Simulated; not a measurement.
# Changing one interface of NiSi2/Si/NiSi2, part 2 of 7

The clean NiSi2/Si/NiSi2 junction against two with a changed interface. Both electrodes are NiSi2 fluorite(111) turned by 180 degrees (type B); the barrier is Si diamond(111) (whole bilayers). In the first transport cell, after relaxation, the nearest pair of electrode and barrier is Si–Si at 2.37 Å, along the normal, at the lower face and Si–Si at 2.37 Å, along the normal, at the upper one. Added layers are forced onto the same net, whatever their own spacing. All share a net of side 3.854 Å, which strains the lower electrode by +0.4 % and the barrier by -0.4 %, against typed lattice constants near PBE's. The first steps treat the bulk electrodes alone.

PBE DFT, plane waves, PAW files (the session's first sound run).

So far: The structure; The strained electrode.

## Step 3: Relaxing the interfaces, 14 atoms

System of this step: NiSi2/Si/NiSi2. The cell holds 14 atoms: 12 Si and 2 Ni. Its edges and angles: a = 3.854 Å, b = 3.854 Å, c = 33.917 Å, α = 90.0°, β = 90.0°, γ = 120.0°. Vacuum lies along c.

The starting distances are typed guesses, too rough for a quantity that is exponential in distance. A short slab in vacuum serves: only the barrier and the layers next to it are taken over, and later cells can add or drop layers in the barrier's middle. The dipole correction removes the field that unlike faces would set up across the vacuum.

input.yaml reads:

```yaml
crystal:
  lattice:
    - [3.854, 0.0, 0.0]
    - [-1.927, 3.3376619062, 0.0]
    - [0.0, 0.0, 33.9171319914]
  atoms:
    - { symbol: Si, position: [0.66666667, 0.33333333, 0.2358689998] }
    - { symbol: Si, position: [0.0, 0.0, 0.2819633432] }
    - { symbol: Ni, position: [0.66666667, 0.33333333, 0.3050105149] }
    - { symbol: Si, position: [0.33333333, 0.66666667, 0.3280576866] }
    - { symbol: Si, position: [0.33333333, 0.66666667, 0.3949855154] }
    - { symbol: Si, position: [0.66666667, 0.33333333, 0.4183220675] }
    - { symbol: Si, position: [0.66666667, 0.33333333, 0.4883317239] }
    - { symbol: Si, position: [0.0, 0.0, 0.5116682761] }
    - { symbol: Si, position: [0.0, 0.0, 0.5816779325] }
    - { symbol: Si, position: [0.33333333, 0.66666667, 0.6050144846] }
    - { symbol: Si, position: [0.33333333, 0.66666667, 0.6719423134] }
    - { symbol: Ni, position: [0.0, 0.0, 0.6949894851] }
    - { symbol: Si, position: [0.66666667, 0.33333333, 0.7180366568] }
    - { symbol: Si, position: [0.0, 0.0, 0.7641310002] }
kpoints:
  mp_grid: { grid: [8, 8, 1] }
scf:
  occupations: { method: fermi_dirac, width: 0.1 }
  max_iter: 150
hamiltonian:
  xc: pbe
efield:
  axis: 3
  dipole_correction: true
relax:
  f_tol: 0.04
  max_steps: 60
output:
  forces: true
```

On the command line:

```sh
$ dft run input.yaml --threads 8 --pin off --max-ram 24576MiB --backend cpu --events-out ev --progress --plain --runs-dir out
```

Numbers of over 12 decimals in the logs are rounded to 6 here.

Log:

```text
[...]
Crystal: 14 atoms, lattice volume = 436.288 Å³
Basis set: ecut = 420 eV, 8549 PW (Γ), exchange–correlation on 54×54×480 points (8 copies of the dense FFT grid, shifted against one another)
Bands: 56, of which v1, the nominal top of the filled ones, is band 42 counted from 1 (41 counted from 0)
Symmetry: 6 space group operations
k-points: 10 of 64 (time reversal used)
[...]
SCF iter   1: F=—  HF=-19307.422981 eV  |F-HF|=—  |Δ(HF+E_count)|=         —  Δρ=3.11e-3  dr2=6.72e-1  ethr=1.77e-3  p=0.000 e·Å  D=6.85e-16 V/Å  ΔV_dip=-0.00 eV  dr2_dipole=3.02e-6  V_vac-E_F(+/−)=4.89/4.89 eV  ⟨swp⟩=9.3  Hψ=3162  notcnv=0  defer=4
efield: sawtooth ramp at fractional position 0.9500 (placed from the atoms, in the widest stretch of the axis that holds none; the zero of the levels goes with the place), width 0.1000; the density the first Hamiltonian is built on has a dipole p = 0.000 e·Å; the dipole correction subtracts the counter field D = 6.85e-16 V/Å, which shifts the + side's vacuum level by -0.00 eV against the − side's; the planar-averaged density in the ramp window peaks in size at 2.1e-5 e/Å³
[...]
SCF iter   2: F=—  HF=-19307.383926 eV  |F-HF|=—  |Δ(HF+E_count)|=   3.91e-2  Δρ=3.40e-3  dr2=4.86e-2  ethr=8.00e-4  p=0.000 e·Å  D=4.74e-6 V/Å  ΔV_dip=-0.00 eV  dr2_dipole=2.99e-6  V_vac-E_F(+/−)=5.22/5.22 eV  ⟨swp⟩=3.3  Hψ=874  notcnv=0  defer=14
[...]
SCF iter   7: F=-19307.378854 eV  HF=-19307.378874 eV  |F-HF|=2.03e-5  |Δ(HF+E_count)|=   6.94e-6  Δρ=7.61e-5  dr2=1.98e-5  ethr=4.76e-8  p=0.000 e·Å  D=2.88e-9 V/Å  ΔV_dip=-0.00 eV  dr2_dipole=1.78e-10  V_vac-E_F(+/−)=5.27/5.27 eV  ⟨swp⟩=5.6  Hψ=2164  notcnv=0
SCF 1 converged in 7 iterations: F = -19307.378854 eV  dr2 = 1.98e-5
[...]
relax step   1: F+E_penalty+E_count = -19307.37885351 eV  Δ(F+E_penalty+E_count) = +0.000e0 eV  max|allowed force component| = 8.621e-1 eV/Å  Δτ_max = 0.0000 Å  (7 SCF iters, dr2 threshold 4.00e-5 eV, accepted)
[...]
SCF iter   1: F=—  HF=-19307.546213 eV  |F-HF|=—  |Δ(HF+E_count)|=         —  Δρ=7.95e-3  dr2=5.02e-1  ethr=5.84e-4  p=0.000 e·Å  D=2.80e-9 V/Å  ΔV_dip=-0.00 eV  dr2_dipole=2.74e-10  V_vac-E_F(+/−)=5.26/5.26 eV  ⟨swp⟩=1.2  Hψ=2272  notcnv=0  defer=15
efield: sawtooth ramp at fractional position 0.9500 (handed on by an earlier solve), width 0.1000; the density the first Hamiltonian is built on has a dipole p = 0.000 e·Å; the dipole correction subtracts the counter field D = 2.80e-9 V/Å, which shifts the + side's vacuum level by -0.00 eV against the − side's; the planar-averaged density in the ramp window peaks in size at 9.3e-6 e/Å³
[...]
SCF iter   2: F=—  HF=-19307.528071 eV  |F-HF|=—  |Δ(HF+E_count)|=   1.81e-2  Δρ=5.78e-3  dr2=1.37e-1  ethr=5.84e-4  p=-0.000 e·Å  D=-1.36e-6 V/Å  ΔV_dip=0.00 eV  dr2_dipole=1.97e-9  V_vac-E_F(+/−)=5.22/5.22 eV  ⟨swp⟩=2.3  Hψ=961  notcnv=0  defer=15
[...]
SCF iter   7: F=-19307.502680 eV  HF=-19307.502681 eV  |F-HF|=1.62e-6  |Δ(HF+E_count)|=   1.68e-6  Δρ=1.48e-5  dr2=3.42e-6  ethr=5.53e-8  p=-0.000 e·Å  D=-1.40e-8 V/Å  ΔV_dip=0.00 eV  dr2_dipole=3.01e-9  V_vac-E_F(+/−)=5.32/5.32 eV  ⟨swp⟩=5.0  Hψ=2090  notcnv=0
SCF 2 converged in 7 iterations: F = -19307.502680 eV  dr2 = 3.42e-6
[...]
relax step   2: F+E_penalty+E_count = -19307.50267975 eV  Δ(F+E_penalty+E_count) = -1.238e-1 eV  max|allowed force component| = 3.530e-1 eV/Å  Δτ_max = 0.1262 Å  (7 SCF iters, dr2 threshold 4.65e-5 eV, accepted)
SCF iter   1: F=—  HF=-19307.549779 eV  |F-HF|=—  |Δ(HF+E_count)|=         —  Δρ=4.67e-3  dr2=2.30e-1  ethr=1.61e-3  p=-0.000 e·Å  D=-1.42e-8 V/Å  ΔV_dip=0.00 eV  dr2_dipole=1.14e-8  V_vac-E_F(+/−)=5.31/5.31 eV  ⟨swp⟩=3.9  Hψ=1524  notcnv=0  defer=12
[...]
SCF iter   7: F=-19307.530014 eV  HF=-19307.530015 eV  |F-HF|=9.23e-7  |Δ(HF+E_count)|=   2.33e-6  Δρ=1.34e-5  dr2=1.72e-6  ethr=9.27e-9  p=0.000 e·Å  D=2.54e-7 V/Å  ΔV_dip=-0.00 eV  dr2_dipole=3.75e-12  V_vac-E_F(+/−)=5.37/5.37 eV  ⟨swp⟩=5.2  Hψ=2156  notcnv=0
SCF 3 converged in 7 iterations: F = -19307.530014 eV  dr2 = 1.72e-6
relax step   3: F+E_penalty+E_count = -19307.53001413 eV  Δ(F+E_penalty+E_count) = -2.733e-2 eV  max|allowed force component| = 3.566e-2 eV/Å  Δτ_max = 0.0767 Å  (7 SCF iters, dr2 threshold 7.79e-6 eV, accepted)
[...]
SCF iter   4: F=-19307.530015 eV  HF=-19307.530015 eV  |F-HF|=3.41e-9  |Δ(HF+E_count)|=   2.43e-8  Δρ=1.54e-6  dr2=2.67e-8  ethr=1.19e-10  p=0.000 e·Å  D=3.77e-7 V/Å  ΔV_dip=-0.00 eV  dr2_dipole=1.72e-14  V_vac-E_F(+/−)=5.37/5.37 eV  ⟨swp⟩=4.0  Hψ=2349  notcnv=0
SCF 4 converged in 4 iterations: F = -19307.530015 eV  dr2 = 2.67e-8
relax step   4: F+E_penalty+E_count = -19307.53001536 eV  Δ(F+E_penalty+E_count) = -1.227e-6 eV  max|allowed force component| = 3.628e-2 eV/Å  Δτ_max = 0.0000 Å  (4 SCF iters, accepted)
SCF converged after 4 iterations
Free energy (F): -19307.530015 eV
[...]
Internal energy: -19307.343258 eV  (E = F + TS)
E sigma→0 (E₀):  -19307.436637 eV
Entropy (-TS):   -0.186757 eV (-13.340 meV/atom)
Fermi energy:    2.132202 eV
Dipole field:    D = 0.000000 V/Å  (p = 0.000001 e·Å, saw-weighted, corrected)
Work function:   Φ+ = 5.3704 eV   Φ− = 5.3704 eV
Levels:          The Fermi level and band energies are counted from a zero that moves with the ramp; work functions are not
[...]
--- Forces (eV/Å), atoms counted from 1 ---
  atom   1  Si     0.00000000    -0.00000000     0.00784068
  atom   2  Si    -0.00000000    -0.00000000     0.02697368
  atom   3  Ni    -0.00000000    -0.00000000    -0.03617521
  atom   4  Si     0.00000000     0.00000000    -0.00372595
  atom   5  Si     0.00000000    -0.00000000    -0.01195543
  atom   6  Si     0.00000000     0.00000000     0.01021825
  atom   7  Si     0.00000000    -0.00000000     0.03231637
  atom   8  Si     0.00000000     0.00000000    -0.03238406
  atom   9  Si     0.00000000    -0.00000000    -0.01022946
  atom  10  Si     0.00000000     0.00000000     0.01198156
  atom  11  Si     0.00000000    -0.00000000     0.00373112
  atom  12  Ni     0.00000000     0.00000000     0.03627749
  atom  13  Si     0.00000000     0.00000000    -0.02698067
  atom  14  Si     0.00000000     0.00000000    -0.00788777
  max |Σ_I F_I| component: 6.15e-7 eV/Å
--- Relaxed structure (4 steps of the walk, 4 accepted, 0 SCFs on fresh bases) ---
  F+E_penalty+E_count = -19307.53001536 eV   max|allowed force component| = 3.628e-2 eV/Å
  atoms:
    - { symbol: Si, position: [0.666667, 0.333333, 0.231218] }
    - { symbol: Si, position: [1.6507248729533125e-17, -6.608470383688812e-17, 0.276824] }
    - { symbol: Ni, position: [0.666667, 0.333333, 0.299029] }
    - { symbol: Si, position: [0.333333, 0.666667, 0.325082] }
    - { symbol: Si, position: [0.333333, 0.666667, 0.395034] }
    - { symbol: Si, position: [0.666667, 0.333333, 0.418290] }
    - { symbol: Si, position: [0.666667, 0.333333, 0.488215] }
    - { symbol: Si, position: [2.4149337391458475e-17, -6.608470383688812e-17, 0.511785] }
    - { symbol: Si, position: [2.402632347724104e-17, -6.608470383688812e-17, 0.581710] }
    - { symbol: Si, position: [0.333333, 0.666667, 0.604967] }
    - { symbol: Si, position: [0.333333, 0.666667, 0.674918] }
    - { symbol: Ni, position: [3.26754887485935e-17, -6.608470383688811e-17, 0.700971] }
    - { symbol: Si, position: [0.666667, 0.333333, 0.723176] }
    - { symbol: Si, position: [3.0741606822185764e-17, -6.608470383688812e-17, 0.768782] }
```

Wall time 10 s (8 threads of Arm Neoverse V2, shared host); peak memory 1.2 GiB.

The steps of the relaxation:

| step | energy less that of the first step (eV) | largest force component (eV/Å) |
| --- | --- | --- |
| 1 | 0.0000 | 0.8621 |
| 2 | -0.1238 | 0.3530 |
| 3 | -0.1512 | 0.0357 |
| 4 | -0.1512 | 0.0363 |

Forces are held to the 6 operations that the run works with; a distortion that breaks them can't arise in this run.

The atoms that moved most (Å):

| atom | dx | dy | dz | length |
| --- | --- | --- | --- | --- |
| Ni3 | 0.000 | 0.000 | -0.203 | 0.203 |
| Ni12 | 0.000 | 0.000 | 0.203 | 0.203 |
| Si2 | 0.000 | 0.000 | -0.174 | 0.174 |
| Si13 | 0.000 | 0.000 | 0.174 | 0.174 |
| Si1 | 0.000 | 0.000 | -0.158 | 0.158 |
| Si14 | 0.000 | 0.000 | 0.158 | 0.158 |
| Si4 | 0.000 | 0.000 | -0.101 | 0.101 |
| Si11 | 0.000 | 0.000 | 0.101 | 0.101 |

This step gave:

* free energy: -19307.5300 eV
* Fermi energy: 2.132 eV
* work function, upper face: 5.370 eV
* work function, lower face: 5.370 eV
* dipole moment: 6.21e-7 e·Å
* dipole field: 2.57e-7 V/Å

The largest force component on a free atom ends at 0.036 eV/Å. The work functions of the outer faces are 5.37 and 5.37 eV.

[end of part 2 of 7]

[Logs are printed without paths, hosts, clocks, repeated set-up lines and the standing remarks that a program may print on its own settings, such as how far it seeks lower states.]

[Hosts, paths, dates, database ids (printed as entryN), source tags and the programs' standing remarks are cut or masked in the printed files.]
